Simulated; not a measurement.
# What NaSrH3 (model cell, started as cubic perovskite with Sr in the octahedra) distorts into, part 2 of 2

Which phase does NaSrH3 (model cell, started as cubic perovskite with Sr in the octahedra) fall into along its unstable mode, and how much energy does it gain?

DFT PBEsol, scalar-relativistic, plane waves, PAW; PAW set soft_1.

So far. Step 5 (Energy along the mode, all amplitudes (two of the runs …): The lowest of the steps tried is the last one, at 0.6 Å, 51.6 meV/atom below the parent; the bottom of the well need not coincide with a step. Step 7 (The new phase in its own primitive cell): The largest force component left is 0.30 meV/Å and the pressure is 0.001 GPa, within the tolerances set. The cell now holds 17.68 Å³/atom. The relaxed cell has a, b, c = 6.398, 9.085, 6.082 Å (conventional setting).

The structure was built from a prototype and need not be the compound's stable phase.

### 8. Modes of the new phase, k-mesh 6×6×6

A relaxed structure may still be a saddle point, so its zone-centre modes are computed. The response to a homogeneous field gives the Born charges and the dielectric tensor.

The input, input.yaml:

```yaml
crystal:
  lattice:
    - [-3.1989487522, 4.5424911678, 3.041008043]
    - [3.1989487522, -4.5424911678, 3.041008043]
    - [3.1989487522, 4.5424911678, -3.041008043]
  atoms:
    - { symbol: Na, position: [0.300685058, 0.050685058, 0.25] }
    - { symbol: Na, position: [0.699314942, 0.949314942, 0.75] }
    - { symbol: Sr, position: [0.5, 0.5, 0.0] }
    - { symbol: Sr, position: [0.0, 0.5, 0.5] }
    - { symbol: H, position: [0.0712023354, 0.3212023354, 0.75] }
    - { symbol: H, position: [0.9287976646, 0.6787976646, 0.25] }
    - { symbol: H, position: [0.345830905, 0.0, 0.845830905] }
    - { symbol: H, position: [0.654169095, 0.0, 0.154169095] }
    - { symbol: H, position: [0.345830905, 0.5, 0.345830905] }
    - { symbol: H, position: [0.654169095, 0.5, 0.654169095] }
kpoints:
  mp_grid: { grid: [6, 6, 6] }
hamiltonian:
  xc: pbesol
  pseudopotentials: { kind: paw, paw: { folder: soft_1 }, xc_functional: pbe }
scf:
  occupations: { method: fixed }
output:
  eigenvalues: true
phonons:
  method: dfpt
  dielectric: true
  rigid_motions: translations
```

Launch:

```console
$ dft run input.yaml --threads 4 --pin off --max-ram 16384MiB --backend cpu --events-out ev --progress --plain --runs-dir out
```

Elapsed: 4.1 min, on 4 threads of Arm Neoverse V2, shared host; peak memory 2.5 GiB; 16 min of CPU time.

Numbers from this step:

```yaml
sum_rule_residual_before_enforcement: 1.78e-4 eV/Å²
miss_of_the_charge_sum_rule: 0.01094 e
estimated_error_of_the_dielectric_tensor: 0.008905
estimated_error_of_the_born_charges: 0.01330 e
point_group: mmm
highest_optical_mode_at_the_zone_centre_no_lo_to_term: 1168 cm⁻¹
lowest_optical_zone_centre_mode: -149.2 cm⁻¹
mean_high_frequency_dielectric_constant: 3.435
largest_born_charge_third_of_the_trace: 1.957 e
top_of_the_zone_centre_spectrum_with_the_field: 1168 cm⁻¹
```

Without the LO-TO term. Patterns of degenerate modes are one choice out of their space. The modes at Γ (shares of kinetic energy by element, %) (negative means imaginary):

```
mode  frequency (cm⁻¹)  symmetry  Na %  Sr %  H %
   1            -149.2       B1g     0     0  100
   2            -139.6       B3u    16     1   83
   3               0.0  acoustic    20    77    3
   4               0.0  acoustic    20    77    3
   5               0.0  acoustic    20    77    3
   6              96.7       B1u    10    90    0
   7             102.5       B2g    99     0    1
   8             114.1       B2u    20    79    1
   9             122.7       B3g    99     0    1
  10             125.5        Au     0    99    1
  11             137.3       B3u    63    20   17
  12             152.9        Ag    99     0    1
  13             154.2       B2u    59    40    1
  14             164.5       B1u    69    31    0
  15             331.0       B3u     0     1   99
  16             450.9       B2u     0     4   96
  17             464.2        Au     0     1   99
  18             486.1       B1u     1     1   98
  19             547.9       B2g     1     0   99
  20             614.2       B3g     1     0   99
  21             690.5        Ag     1     0   99
  22             702.2       B1u     0     0   99
  23             774.1       B2g     0     0  100
  24             779.3       B2u     0     0  100
  25             811.2        Ag     0     0  100
  26             816.1       B3g     0     0  100
  27            1043.5       B3u     0     1   99
  28            1071.8       B1g     0     0  100
  29            1072.4       B1u     0     1   99
  30            1168.3       B3g     0     0  100
```

Displacements in mode 1 (-149.2 cm⁻¹), the largest set to 1:
```
Na1  0.00  0.00  0.00
Na2  0.00  0.00  0.00
Sr3  0.00  0.00  0.00
Sr4  0.00  0.00  0.00
H5   0.00  0.00  0.00
H6   0.00  0.00  0.00
H7   0.98  0.00 -1.00
H8  -0.98  0.00  1.00
H9   0.98  0.00  1.00
H10 -0.98  0.00 -1.00
```

Displacements in mode 29 (1072.4 cm⁻¹), the largest set to 1:
```
Na1  0.00  0.00  0.00
Na2  0.00  0.00  0.00
Sr3  0.00 -0.01  0.02
Sr4  0.00  0.01  0.02
H5   0.00  0.00  0.19
H6   0.00  0.00  0.19
H7  -1.00  0.00 -0.81
H8  -1.00  0.00 -0.81
H9   1.00  0.00 -0.81
H10  1.00  0.00 -0.81
```

Optical modes at the zone centre, without and with the macroscopic field of the longitudinal modes; each column is sorted by frequency, so a row need not hold one and the same mode. Modes with and without the field, by row:

```
rank among optical modes  no field (cm⁻¹)  q along (1, 0, 0) (cm⁻¹)  q along (0, 1, 0) (cm⁻¹)  q along (0, 0, 1) (cm⁻¹)
                       1           -149.2                    -149.2                    -149.2                    -149.2
                       2           -139.6                      96.7                    -139.6                    -139.6
                       3             96.7                     102.5                      96.7                        97
                       4            102.5                     114.1                     102.5                     102.5
                       5            114.1                     121.2                     116.1                     114.1
                       6            122.7                     122.7                     122.7                     122.7
                       7            125.5                     125.5                     125.5                     125.5
                       8            137.3                     152.9                     137.3                     137.3
                       9            152.9                     154.2                     152.9                     152.9
                      10            154.2                     164.5                     160.3                     154.2
                      11            164.5                     181.3                     164.5                     166.1
                      12              331                     450.9                       331                       331
                      13            450.9                     464.2                     464.2                     450.9
                      14            464.2                     486.1                     486.1                     464.2
                      15            486.1                     547.9                     547.9                     547.9
                      16            547.9                     571.1                     614.2                     608.3
                      17            614.2                     614.2                     668.2                     614.2
                      18            690.5                     690.5                     690.5                     690.5
                      19            702.2                     702.2                     702.2                     774.1
                      20            774.1                     774.1                     774.1                     779.3
                      21            779.3                     779.3                     811.2                     806.8
                      22            811.2                     811.2                     816.1                     811.2
                      23            816.1                     816.1                     937.5                     816.1
                      24             1044                      1072                      1044                      1044
                      25             1072                      1072                      1072                      1072
                      26             1072                      1154                      1072                      1159
                      27             1168                      1168                      1168                      1168
```

Born charge (rows field, columns displacement) (e), principal values of the symmetric part by kind of site:

```
atom  atoms with these values    low  middle   high   mean
 Na1                        2   0.98    1.06   1.12   1.05
 Sr3                        2   1.88    1.91   2.09   1.96
  H5                        2  -1.14   -1.00  -0.95  -1.03
  H7                        4  -1.09   -0.96  -0.91  -0.99
```

In full for H7:

```
-1.04  0.00 -0.06
 0.00 -0.96  0.00
-0.10  0.00 -0.97
```

High-frequency dielectric tensor:

```
3.46 0.00 0.00
0.00 3.45 0.00
0.00 0.00 3.40
```

Transverse modes; imaginary modes are left out. Infrared lines, with heights relative to the strongest:

```
position (cm⁻¹)  lines merged  relative intensity
             97             1                 0.0
            102             1                 0.0
            114             1                 0.4
            123             1                 0.0
            126             1                 0.0
            137             1                 1.6
            153             1                 0.0
            154             1                 1.6
            164             1                 0.3
            331             1                  42
            451             1                 100
            464             1                 0.0
            486             1                  64
            548             1                 0.0
            614             1                 0.0
            690             1                 0.0
            702             1                  24
            774             1                 0.0
            779             1                  27
            811             1                 0.0
            816             1                 0.0
           1044             1                  45
           1072             2                  31
           1168             1                 0.0
```

Before it was imposed, the acoustic sum rule was missed by 1.8e-4 eV/Å² and the charge sum rule by 0.011 e. Small misses are needed for a sound result but don't prove that mesh and cutoff are converged. The lowest optical mode is imaginary, 149.2i cm⁻¹, so the energy falls along it.

### 9. What came out

| Item | Value |
| --- | --- |
| unstable mode of the parent | q = (-0.5, -0.5, -0.5), 494i cm⁻¹ |
| depth at the lowest point sampled | 51.6 meV/atom |
| largest atomic shift at that point | 0.6 Å |
| space group reached (within 0.01 Å) | Imma |
| energy gained over the parent (first relaxation, on the mesh of the frozen mode) | 127 meV/atom |
| volume per atom, phase reached | 17.7 Å³ |
| gap on the k-mesh, phase reached | 1.75 eV |
| lowest optical zone-centre mode, phase reached | -149 cm⁻¹ |
| highest optical mode at the zone centre (no LO-TO term), phase reached | 1168 cm⁻¹ |

Along this mode the structure falls into Imma, 127 meV/atom below the parent. At the parent's cell the well is 51.60 meV/atom deep on the steps tried, with its lowest point at a shift of 0.6 Å. That is the last step tried, so the steps alone don't bracket the bottom of the well. Relaxing atoms and cell changes the gain by +75.56 meV/atom against the lowest step (energies at zero smearing). The new phase still has an imaginary mode at the zone centre of its cell, so it is a saddle point on the way to a lower structure. Of the 4 patterns followed to their end from this parent, this one ends 8.05 meV/atom above the lowest, R-3c. Each path keeps the symmetry of its pattern, so a lower phase may lie along a pattern not tried. The PAW files were made for PBE and serve the other functionals too. The starting cell was built on a prototype and not taken from a measurement, so the phase need not exist.

[Logs are printed without paths, hosts, clocks, repeated set-up lines and the standing remarks that a program may print on its own settings, such as how far it seeks lower states.]

[Hosts, paths, dates, database ids (printed as entryN), source tags and the programs' standing remarks are cut or masked in the printed files.]
